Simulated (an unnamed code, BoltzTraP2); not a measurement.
# Carriers in Mg2TeS (invented, CuAu-ordered zincblende type), part 2 of 4

Wanted: the gap, valleys, effective masses and constant-relaxation-time transport of Mg2TeS (invented, CuAu-ordered zincblende type).

unnamed code; DFT LDA, scalar-relativistic, plane waves, PAW.

So far, gap on the ground-state mesh (eV): step 2 (a first look on a coarse mesh) 2.58; step 3 (relaxing cell and atoms, k-mesh 6×6×4) 1.53.

## Step 4: Relaxation

Gaps and masses hang on the geometry, which is therefore relaxed at this level first.

input.yaml

```yaml
crystal:
  lattice:
    - [4.2341444033, 0.0, 0.0]
    - [0.0, 4.2341444033, 0.0]
    - [0.0, 0.0, 5.9707864245]
  atoms:
    - { symbol: S, position: [0.0, 0.0, 0.0] }
    - { symbol: Te, position: [0.5, 0.5, 0.5] }
    - { symbol: Mg, position: [0.0, 0.5, 0.2140493966] }
    - { symbol: Mg, position: [0.5, 0.0, 0.7859506034] }
kpoints:
  mp_grid: { grid: [6, 6, 6] }
hamiltonian:
  xc: lda
scf:
  occupations: { method: gaussian, width: 0.02 }
output:
  forces: true
  stress: true
  eigenvalues: true
  write_density: true
  write_potential: true
  elf: true
  volumetric_format: npy
relax:
  adjacent_minimum: "off"
  f_tol: 0.005
  max_steps: 80
  cell: { stress_tol: 0.05 }
```

Command:

```sh
$ dft run input.yaml --threads 2 --pin off --max-ram 5120MiB --backend cpu --events-out ev --progress --plain --runs-dir out
```

Numbers of over 12 decimals in the logs are rounded to 6 here.

Log:

```text
[...]
Crystal: 4 atoms, lattice volume = 107.044 Å³
Basis set: ecut = 420 eV, 2083 PW (Γ)
Bands: 26, of which v1, the nominal top of the filled ones, is band 21 counted from 1 (20 counted from 0)
Symmetry: 8 space group operations
[...]
k-points: 40 of 216 (time reversal used)
[...]
SCF iter   1: F=—  HF=-11504.320714 eV  |F-HF|=—  |Δ(HF+E_count)|=         —  Δρ=5.78e-3  dr2=2.70e-2  ethr=1.77e-3  ⟨swp⟩=7.5  Hψ=5453  notcnv=0
[...]
SCF iter   7: F=-11504.306820 eV  HF=-11504.306820 eV  |F-HF|=1.40e-9  |Δ(HF+E_count)|=   2.21e-8  Δρ=1.79e-6  dr2=4.04e-9  ethr=2.38e-10  ⟨swp⟩=13.4  Hψ=7310  notcnv=0
SCF 1 converged in 7 iterations: F = -11504.306820 eV  dr2 = 4.04e-9
[...]
relax step   1: F+E_penalty+E_count = -11504.30681975 eV  Δ(F+E_penalty+E_count) = +0.000e0 eV  max|allowed force component| = 2.459e-2 eV/Å  Δτ_max = 0.0000 Å  P = -0.230 GPa  Ω = 107.044 Å³  (7 SCF iters, dr2 threshold 1.00e-7 eV, accepted)
Crystal: 4 atoms, lattice volume = 106.330 Å³
Basis set: ecut = 420 eV, 2075 PW (Γ)
[...]
SCF iter   4: F=-11504.307451 eV  HF=-11504.307451 eV  |F-HF|=4.40e-9  |Δ(HF+E_count)|=   1.08e-7  Δρ=1.41e-5  dr2=2.68e-7  ethr=9.52e-10  ⟨swp⟩=11.2  Hψ=8352  notcnv=0
SCF 2 converged in 4 iterations: F = -11504.307451 eV  dr2 = 2.68e-7
[...]
relax step   2: F+E_penalty+E_count = -11504.30745084 eV  Δ(F+E_penalty+E_count) = -6.311e-4 eV  max|allowed force component| = 5.139e-2 eV/Å  Δτ_max = 0.0067 Å  P = +0.109 GPa  Ω = 106.330 Å³  energy of the carried Pulay correction = +6.309e-5 eV  (4 SCF iters, dr2 threshold 4.00e-7 eV, accepted)
Crystal: 4 atoms, lattice volume = 106.447 Å³
[...]
SCF iter   4: F=-11504.307934 eV  HF=-11504.307934 eV  |F-HF|=2.52e-8  |Δ(HF+E_count)|=   1.15e-9  Δρ=5.13e-6  dr2=3.48e-8  ethr=3.93e-10  ⟨swp⟩=10.3  Hψ=7976  notcnv=0
SCF 3 converged in 4 iterations: F = -11504.307934 eV  dr2 = 3.48e-8
relax step   3: F+E_penalty+E_count = -11504.30793406 eV  Δ(F+E_penalty+E_count) = -4.832e-4 eV  max|allowed force component| = 8.537e-3 eV/Å  Δτ_max = 0.0057 Å  P = +0.036 GPa  Ω = 106.447 Å³  energy of the carried Pulay correction = +5.272e-5 eV  (4 SCF iters, dr2 threshold 1.65e-7 eV, accepted)
[...]
relax step   4: F+E_penalty+E_count = -11504.30810050 eV  Δ(F+E_penalty+E_count) = -1.664e-4 eV  max|allowed force component| = 4.482e-3 eV/Å  Δτ_max = 0.0029 Å  P = +0.012 GPa  Ω = 106.470 Å³  energy of the carried Pulay correction = +5.068e-5 eV  (5 SCF iters, dr2 threshold 1.22e-8 eV, accepted)
[...]
SCF iter   4: F=-11504.308054 eV  HF=-11504.308054 eV  |F-HF|=3.64e-12  |Δ(HF+E_count)|=  4.89e-10  Δρ=9.43e-8  dr2=9.84e-12  ethr=1.00e-12  ⟨swp⟩=7.7  Hψ=5667  notcnv=0
SCF 5 converged in 4 iterations: F = -11504.308054 eV  dr2 = 9.84e-12
relax step   5: F+E_penalty+E_count = -11504.30805439 eV  Δ(F+E_penalty+E_count) = +4.611e-5 eV  max|allowed force component| = 4.485e-3 eV/Å  Δτ_max = 0.0000 Å  P = +0.011 GPa  Ω = 106.470 Å³  stress off target by 2.80e-2 GPa  SCF on the basis re-selected at this cell (its energy is not comparable with the rows above)  (4 SCF iters)
[...]
SCF converged after 4 iterations
Free energy (F): -11504.308054 eV
[...]
Internal energy: -11504.308054 eV  (E = F + TS)
E sigma→0 (E₀):  -11504.308054 eV
Fermi energy:    5.426337 eV
[...]
--- Forces (eV/Å), atoms counted from 1 ---
  atom   1  S      0.00000000     0.00000000     0.00000000
  atom   2  Te    -0.00000000    -0.00000000    -0.00000000
  atom   3  Mg    -0.00000000    -0.00000000     0.00448515
  atom   4  Mg    -0.00000000    -0.00000000    -0.00448515
  max |Σ_I F_I| component: 1.02e-16 eV/Å
--- Stress (GPa, compression-positive) ---
        0.027996      -0.000000       0.000000
       -0.000000       0.027996      -0.000000
        0.000000      -0.000000      -0.021767
  P = ⅓ Tr σ = 0.0114 GPa (0.114 kbar)
--- Band table (eV; the first three rows and the last of 40) ---
  k-point 0: bands = [... 17 lower, 2.4297, 4.0945, 4.5545, 4.5545, 6.2187, 7.9020, 8.3784, 10.7150, ... 1 higher]
  k-point 1: bands = [... 17 lower, 2.4597, 3.6513, 4.4830, 4.4830, 6.7031, 8.1675, 8.4838, 10.4408, ... 1 higher]
  k-point 2: bands = [... 17 lower, 2.5248, 2.8701, 4.3383, 4.3383, 7.5700, 8.7562, 8.8359, 9.8128, ... 1 higher]
  k-point 39: bands = [... 17 lower, 2.3052, 2.3052, 2.4085, 2.7121, 9.0274, 9.1094, 10.4215, 10.4215, ... 1 higher]
--- Relaxed structure (4 steps of the walk, 4 accepted, 1 SCFs on fresh bases) ---
[...]
cell:  # Å, volume = 106.4699 Å³
    - [4.244977, 0, 2.1281416404231738e-18]
    - [0, 4.244977, 0]
    - [3.0010028014511147e-18, 0, 5.908489]
  atoms:
    - { symbol: S, position: [0, 0, 0] }
    - { symbol: Te, position: [0.5, 0.5, 0.5] }
    - { symbol: Mg, position: [0, 0.5, 0.213741] }
    - { symbol: Mg, position: [0.5, 0, 0.786259] }
```

Elapsed: 38 s, on 2 threads of AMD EPYC 7R13 (Zen 3), shared host; peak memory 0.45 GiB; 73 s of CPU time.

Relaxation path:

```tsv
step	energy less that of the first step (eV)	largest force component (eV/Å)	pressure (GPa)	volume (Å³)
1	0.0000	0.0246	-0.23	107.04
2	-0.0006	0.0514	0.11	106.33
3	-0.0011	0.0085	0.04	106.45
4	-0.0013	0.0045	0.01	106.47
5*	-0.0012	0.0045	0.01	106.47
```

Relaxation steps marked * repeat the geometry before them on a plane-wave basis chosen anew for their cell, so energy and pressure can jump there.

The run keeps the 8 symmetry operations that it works with, so distortions that break them were not tested.

```tsv
conventional cell, symmetrised	before	after	change
a (Å)	4.234	4.245	+0.3 %
b (Å)	4.234	4.245	+0.3 %
c (Å)	5.971	5.908	-1.0 %
volume (Å³/atom)	26.76	26.62	-0.5 %
```

The relaxed structure:

```xyz
4
Lattice="4.2450 0.0000 0.0000 0.0000 4.2450 0.0000 0.0000 0.0000 5.9085" Properties=species:S:1:pos:R:3 pbc="T T T"
S     0.0000    0.0000    0.0000
Te    2.1225    2.1225    2.9542
Mg    0.0000    2.1225    1.2629
Mg    2.1225    0.0000    4.6456
```

Numbers from this step:

```yaml
free_energy: -11504.3081 eV
pressure: 0.01141 GPa
energy_per_atom: -2876.0770 eV
volume_per_atom: 26.62 Å³
gap_on_the_ground_state_mesh: 1.585 eV
direct_gap_on_the_ground_state_mesh: 1.664 eV
```

Valence density in the ac plane at fractional y = 0.000, with atoms of S and Mg within 0.2 Å of it. It is the smooth field of the valence electrons, not physical close to the nuclei.

Ten steps, logarithmic in the rise over the least value, from '_' (0 e/Å³) to '@' (25 e/Å³), each cell a mean:
```
::----::..________....::----
------::....::--::....::----
::::::....==##%%**::....::::
..........++@@@@%%--........
________..++%%@@##--________
__________::==++==..________
____________......__________
____________________________
____________________________
____________________________
____________________________
____________________________
____________________________
____________________________
....______________________..
::::..________________....::
----::..____________....::--
------::..__________..::----
..----::..__________..::--::
```
Columns run along a (4.2 Å), rows up along c (5.9 Å). Atoms in or near the plane, at fractional coordinates: S at (0.00, 0.00), Mg at (0.50, 0.79).

ELF in the ac plane at fractional y = 0.000, with atoms of S and Mg within 0.2 Å of it. It is the smooth field of the valence electrons, not physical close to the nuclei.

Ten even steps from '_' (0.01) to '@' (0.90), each cell a mean:
```
::**@@@@%%--______++@@@@%%==
##@@@@@@++....::....##@@@@%%
@@@@@@##..::======..--%%@@@@
%%%%##==__----::==::..++%%%%
**++==..__--==--==::__::++**
::....____..----::______..::
____________________________
________............________
________............________
__________........__________
____________________________
____________________________
....______________________..
==--::________________..::==
%%##++--..__________..==**##
@@@@%%**--..______..==**%%@@
@@@@%%##++::____..--**%%@@@@
==**%%%%##==..__::++%%@@%%++
__--%%@@%%++..__::**%%@@##..
```
Columns run along a (4.2 Å), rows up along c (5.9 Å). Atoms in or near the plane, at fractional coordinates: S at (0.00, 0.00), Mg at (0.50, 0.79).

Electrostatic potential energy in the ac plane at fractional y = 0.000, with atoms of S and Mg within 0.2 Å of it. With pseudopotentials it is smooth inside the atoms' cores, unlike the true potential.

Ten even steps from '0' (-44 eV) to '9' (10 eV), each cell a mean:
```
32478888888722
23688754678853
77887400168887
99987200047999
99987200058999
99998632478999
99998876789999
99999988899999
99999999999999
99999999999999
99999999999999
99999999999999
99999999999999
99999999999999
99999999999999
88999999999998
35799999999864
22589999999732
42379999998623
```
Columns run along a (4.2 Å; values clipped at the 3rd and 97th percentile), rows up along c (5.9 Å). Atoms in or near the plane, at fractional coordinates: S at (0.00, 0.00), Mg at (0.50, 0.79).

## Step 5: Tight relaxation

The runs that follow take small differences, which need a base closer to rest than an ordinary relaxation gives.

input.yaml, the sections that differ from step 4:

```yaml
crystal:
  lattice:
    - [4.2449765062, 0.0, 0.0]
    - [0.0, 4.2449765062, 0.0]
    - [0.0, 0.0, 5.9084886323]
  atoms:
    - { symbol: S, position: [0.0, 0.0, 0.0] }
    - { symbol: Te, position: [0.5, 0.5, 0.5] }
    - { symbol: Mg, position: [0.0, 0.5, 0.213740552] }
    - { symbol: Mg, position: [0.5, 0.0, 0.786259448] }
scf:
  occupations: { method: fixed }
relax:
  adjacent_minimum: "off"
  f_tol: 0.001
  max_steps: 60
  cell: { stress_tol: 0.01 }
# kpoints, hamiltonian, output: as in step 4
```

Log:

```text
[...]
Crystal: 4 atoms, lattice volume = 106.470 Å³
Basis set: ecut = 420 eV, 2075 PW (Γ)
Bands: 26, of which v1, the nominal top of the filled ones, is band 21 counted from 1 (20 counted from 0)
Symmetry: 8 space group operations
[...]
k-points: 40 of 216 (time reversal used)
[...]
SCF iter   1: F=—  HF=-11504.321563 eV  |F-HF|=—  |Δ(HF+E_count)|=         —  Δρ=5.77e-3  dr2=2.56e-2  ethr=1.77e-3  ⟨swp⟩=5.0  Hψ=4344  notcnv=0  defer=113
[...]
SCF iter   6: F=-11504.308054 eV  HF=-11504.308054 eV  |F-HF|=1.20e-8  |Δ(HF+E_count)|=   1.09e-8  Δρ=6.23e-6  dr2=9.36e-8  ethr=2.38e-10  ⟨swp⟩=13.5  Hψ=9131  notcnv=0
SCF 1 converged in 6 iterations: F = -11504.308054 eV  dr2 = 9.36e-8
[...]
relax step   1: F+E_penalty+E_count = -11504.30805438 eV  Δ(F+E_penalty+E_count) = +0.000e0 eV  max|allowed force component| = 4.449e-3 eV/Å  Δτ_max = 0.0000 Å  P = +0.011 GPa  Ω = 106.470 Å³  (6 SCF iters, dr2 threshold 1.00e-7 eV, accepted)
Crystal: 4 atoms, lattice volume = 106.473 Å³
[...]
SCF iter   4: F=-11504.308073 eV  HF=-11504.308073 eV  |F-HF|=9.82e-11  |Δ(HF+E_count)|=   1.71e-9  Δρ=6.01e-7  dr2=4.85e-10  ethr=4.66e-12  ⟨swp⟩=11.3  Hψ=7338  notcnv=0
SCF 2 converged in 4 iterations: F = -11504.308073 eV  dr2 = 4.85e-10
relax step   2: F+E_penalty+E_count = -11504.30807257 eV  Δ(F+E_penalty+E_count) = -1.820e-5 eV  max|allowed force component| = 2.355e-3 eV/Å  Δτ_max = 0.0005 Å  P = +0.010 GPa  Ω = 106.473 Å³  energy of the carried Pulay correction = -2.764e-7 eV  (4 SCF iters, dr2 threshold 1.96e-9 eV, accepted)
Crystal: 4 atoms, lattice volume = 106.500 Å³
Basis set: ecut = 420 eV, 2051 PW (Γ)
[...]
SCF iter   5: F=-11504.308083 eV  HF=-11504.308083 eV  |F-HF|=3.64e-12  |Δ(HF+E_count)|=  3.64e-12  Δρ=2.06e-7  dr2=4.64e-11  ethr=2.10e-12  ⟨swp⟩=7.0  Hψ=5163  notcnv=0
SCF 3 converged in 5 iterations: F = -11504.308083 eV  dr2 = 4.64e-11
[...]
relax step   3: F+E_penalty+E_count = -11504.30808270 eV  Δ(F+E_penalty+E_count) = -1.013e-5 eV  max|allowed force component| = 1.054e-3 eV/Å  Δτ_max = 0.0006 Å  P = -0.006 GPa  Ω = 106.500 Å³  energy of the carried Pulay correction = -2.668e-6 eV  (5 SCF iters, dr2 threshold 8.84e-10 eV, accepted)
[...]
relax step   4: F+E_penalty+E_count = -11504.30808439 eV  Δ(F+E_penalty+E_count) = -1.684e-6 eV  max|allowed force component| = 2.771e-4 eV/Å  Δτ_max = 0.0002 Å  P = -0.002 GPa  Ω = 106.489 Å³  energy of the carried Pulay correction = -1.694e-6 eV  (5 SCF iters, dr2 threshold 6.95e-11 eV, accepted)
[...]
SCF iter   5: F=-11504.308089 eV  HF=-11504.308089 eV  |F-HF|=5.46e-12  |Δ(HF+E_count)|=  1.82e-12  Δρ=5.21e-9  dr2=2.78e-14  ethr=1.00e-12  ⟨swp⟩=5.0  Hψ=3702  notcnv=0
SCF 5 converged in 5 iterations: F = -11504.308089 eV  dr2 = 2.78e-14
relax step   5: F+E_penalty+E_count = -11504.30808856 eV  Δ(F+E_penalty+E_count) = -4.174e-6 eV  max|allowed force component| = 2.766e-4 eV/Å  Δτ_max = 0.0000 Å  P = -0.002 GPa  Ω = 106.489 Å³  stress off target by 2.09e-3 GPa  SCF on the basis re-selected at this cell (its energy is not comparable with the rows above)  (5 SCF iters)
basis re-selected at this cell: Δ(F+E_penalty+E_count) = -4.174e-6 eV, ΔP = -0.000 GPa vs the last step (what re-selecting the basis moved, of the pressure what is left beyond the Pulay correction that the steps carried, after the strain that the cell walked since its last selection, with what the two solves' SCF thresholds leave and, on support functions, any second-order correction that the steps lacked; it is no m [...]
SCF converged after 5 iterations
Free energy (F): -11504.308089 eV
[...]
Internal energy: -11504.308089 eV  (E = F + TS)
E sigma→0 (E₀):  -11504.308089 eV
Fermi energy:    4.619843 eV
[...]
--- Forces (eV/Å), atoms counted from 1 ---
  atom   1  S      0.00000000     0.00000000    -0.00000000
  atom   2  Te    -0.00000000    -0.00000000     0.00000000
  atom   3  Mg    -0.00000000    -0.00000000    -0.00027662
  atom   4  Mg    -0.00000000    -0.00000000     0.00027662
  max |Σ_I F_I| component: 2.44e-16 eV/Å
--- Stress (GPa, compression-positive) ---
       -0.001802       0.000000       0.000000
        0.000000      -0.001802       0.000000
        0.000000       0.000000      -0.002090
  P = ⅓ Tr σ = -0.0019 GPa (-0.019 kbar)
--- Band table (eV; the first three rows and the last of 40) ---
  k-point 0: bands = [... 17 lower, 2.4244, 4.0982, 4.5456, 4.5456, 6.2174, 7.8948, 8.3629, 10.7128, ... 1 higher]
  k-point 1: bands = [... 17 lower, 2.4548, 3.6538, 4.4734, 4.4734, 6.7042, 8.1615, 8.4690, 10.4380, ... 1 higher]
  k-point 2: bands = [... 17 lower, 2.5211, 2.8725, 4.3271, 4.3271, 7.5751, 8.7465, 8.8294, 9.8059, ... 1 higher]
  k-point 39: bands = [... 17 lower, 2.3021, 2.3021, 2.4111, 2.7067, 9.0429, 9.1182, 10.4243, 10.4243, ... 1 higher]
--- Relaxed structure (4 steps of the walk, 4 accepted, 1 SCFs on fresh bases) ---
[...]
cell:  # Å, volume = 106.4891 Å³
    - [4.249371, 0.0, 0]
    - [0.0, 4.249371, 0.0]
    - [0, 0.0, 5.897337]
  atoms:
    - { symbol: S, position: [0, 0.0, 0] }
    - { symbol: Te, position: [0.5, 0.5, 0.5] }
    - { symbol: Mg, position: [0, 0.5, 0.213702] }
    - { symbol: Mg, position: [0.5, 0.0, 0.786298] }
```

The job ended after 32 s (2 threads; peak memory 0.43 GiB).

Relaxation path:

```tsv
step	energy less that of the first step (eV)	largest force component (eV/Å)	pressure (GPa)	volume (Å³)
1	0.0000	0.0044	0.01	106.47
2	0.0000	0.0024	0.01	106.47
3	0.0000	0.0011	-0.01	106.50
4	0.0000	0.0003	0.00	106.49
5*	0.0000	0.0003	0.00	106.49
```

Relaxation steps marked * repeat the geometry before them on a plane-wave basis chosen anew for their cell, so energy and pressure can jump there.

Forces are held to the 8 operations that the run works with; a distortion that breaks them can't arise in this run.

```tsv
conventional cell, symmetrised	before	after	change
a (Å)	4.245	4.249	+0.1 %
b (Å)	4.245	4.249	+0.1 %
c (Å)	5.908	5.897	-0.2 %
volume (Å³/atom)	26.62	26.62	+0.0 %
```

Final coordinates:

```cif
data_structure
_symmetry_space_group_name_H-M 'P 1'
_symmetry_Int_Tables_number 1
_cell_length_a 4.2494
_cell_length_b 4.2494
_cell_length_c 5.8973
_cell_angle_alpha 90.000
_cell_angle_beta 90.000
_cell_angle_gamma 90.000
_cell_volume 106.49
loop_
_atom_site_label
_atom_site_type_symbol
_atom_site_fract_x
_atom_site_fract_y
_atom_site_fract_z
_atom_site_occupancy
S1 S 0.00000 0.00000 0.00000 1
Te2 Te 0.50000 0.50000 0.50000 1
Mg3 Mg 0.00000 0.50000 0.21370 1
Mg4 Mg 0.50000 0.00000 0.78630 1
```

This step gave:

```yaml
pressure: -0.001898 GPa
gap_on_the_ground_state_mesh: 1.598 eV
direct_gap_on_the_ground_state_mesh: 1.672 eV
```

Electrostatic potential energy in the ac plane at fractional y = 0.000, with atoms of S and Mg within 0.2 Å of it. With pseudopotentials it is smooth inside the atoms' cores, unlike the true potential.

Ten even steps from '0' (-44 eV) to '9' (10 eV), each cell a mean:
```
32478887888722
23688754678853
67887400168887
99987200047999
99987200058999
99998632478999
99998876789999
99999988899999
99999999999999
99999999999999
99999999999999
99999999999999
99999999999999
99999999999999
99999999999999
88999999999998
35799999999864
22589999999732
42379999998623
```
Columns run along a (4.2 Å; values clipped at the 3rd and 97th percentile), rows up along c (5.9 Å). Atoms in or near the plane, at fractional coordinates: S at (0.00, 0.00), Mg at (0.50, 0.79).

ELF in the ac plane at fractional y = 0.000, with atoms of S and Mg within 0.2 Å of it. It is the smooth field of the valence electrons, not physical close to the nuclei.

Values, 19 rows by 14 columns, each cell a mean:
```
0.21 0.55 0.86 0.88 0.74 0.27 0.06 0.04 0.10 0.46 0.81 0.89 0.79 0.41
0.71 0.82 0.90 0.85 0.47 0.11 0.17 0.23 0.14 0.18 0.65 0.89 0.88 0.78
0.86 0.87 0.87 0.66 0.17 0.24 0.40 0.39 0.37 0.14 0.33 0.79 0.87 0.87
0.79 0.78 0.72 0.37 0.09 0.35 0.33 0.24 0.38 0.24 0.14 0.54 0.75 0.78
0.57 0.54 0.42 0.16 0.06 0.34 0.37 0.31 0.40 0.22 0.06 0.26 0.48 0.55
0.22 0.19 0.14 0.07 0.03 0.15 0.31 0.35 0.27 0.08 0.04 0.10 0.16 0.20
0.05 0.05 0.06 0.06 0.05 0.05 0.07 0.09 0.06 0.04 0.06 0.06 0.05 0.05
0.01 0.02 0.04 0.07 0.10 0.12 0.11 0.11 0.11 0.11 0.09 0.06 0.03 0.02
0.01 0.02 0.03 0.06 0.10 0.13 0.16 0.16 0.15 0.12 0.09 0.05 0.02 0.01
0.01 0.01 0.03 0.05 0.07 0.10 0.12 0.12 0.11 0.09 0.06 0.04 0.02 0.01
0.01 0.01 0.02 0.03 0.05 0.06 0.07 0.08 0.07 0.06 0.04 0.03 0.02 0.01
0.03 0.02 0.02 0.02 0.03 0.04 0.05 0.05 0.04 0.04 0.03 0.02 0.02 0.03
0.14 0.11 0.06 0.03 0.02 0.02 0.02 0.03 0.02 0.02 0.02 0.04 0.07 0.12
0.42 0.35 0.21 0.09 0.04 0.02 0.02 0.02 0.02 0.02 0.05 0.12 0.27 0.38
0.73 0.68 0.53 0.31 0.12 0.04 0.02 0.01 0.02 0.06 0.18 0.39 0.60 0.71
0.85 0.82 0.73 0.55 0.31 0.10 0.03 0.02 0.05 0.17 0.40 0.63 0.77 0.83
0.82 0.83 0.81 0.71 0.52 0.23 0.07 0.04 0.11 0.34 0.59 0.75 0.82 0.83
0.37 0.59 0.80 0.79 0.67 0.38 0.13 0.07 0.19 0.51 0.72 0.81 0.75 0.50
0.03 0.33 0.79 0.84 0.76 0.46 0.15 0.07 0.23 0.61 0.80 0.85 0.66 0.17
```
Columns run along a (4.2 Å), rows up along c (5.9 Å). Atoms in or near the plane, at fractional coordinates: S at (0.00, 0.00), Mg at (0.50, 0.79).

Valence density in the ac plane at fractional y = 0.000, with atoms of S and Mg within 0.2 Å of it. It is the smooth field of the valence electrons, not physical close to the nuclei.

Values in e/Å³, 19 rows by 14 columns, each cell a mean:
```
 1  1  1  1  0  0  0  0  0  0  0  1  1  1
 1  1  1  0  0  0  1  1  0  0  0  1  1  1
 1  1  0  0  0  1  7 10  4  1  0  0  1  1
 0  0  0  0  0  4 17 25 12  1  0  0  0  0
 0  0  0  0  0  3 12 19  9  1  0  0  0  0
 0  0  0  0  0  0  2  3  1  0  0  0  0  0
 0  0  0  0  0  0  0  0  0  0  0  0  0  0
 0  0  0  0  0  0  0  0  0  0  0  0  0  0
 0  0  0  0  0  0  0  0  0  0  0  0  0  0
 0  0  0  0  0  0  0  0  0  0  0  0  0  0
 0  0  0  0  0  0  0  0  0  0  0  0  0  0
 0  0  0  0  0  0  0  0  0  0  0  0  0  0
 0  0  0  0  0  0  0  0  0  0  0  0  0  0
 0  0  0  0  0  0  0  0  0  0  0  0  0  0
 0  0  0  0  0  0  0  0  0  0  0  0  0  0
 1  0  0  0  0  0  0  0  0  0  0  0  0  0
 1  1  1  0  0  0  0  0  0  0  0  0  1  1
 1  1  1  0  0  0  0  0  0  0  0  1  1  1
 0  1  1  1  0  0  0  0  0  0  0  1  1  1
```
Columns run along a (4.2 Å), rows up along c (5.9 Å). Atoms in or near the plane, at fractional coordinates: S at (0.00, 0.00), Mg at (0.50, 0.79).

(Continued in part 3 of 4.)

[Launcher and loader lines and one remark on files are left out of these logs.]

[Logs are printed without paths, hosts, clocks, repeated set-up lines and the standing remarks that a program may print on its own settings, such as how far it seeks lower states.]

[Hosts, paths, dates, database ids (printed as entryN), source tags and the programs' standing remarks are cut or masked in the printed files.]
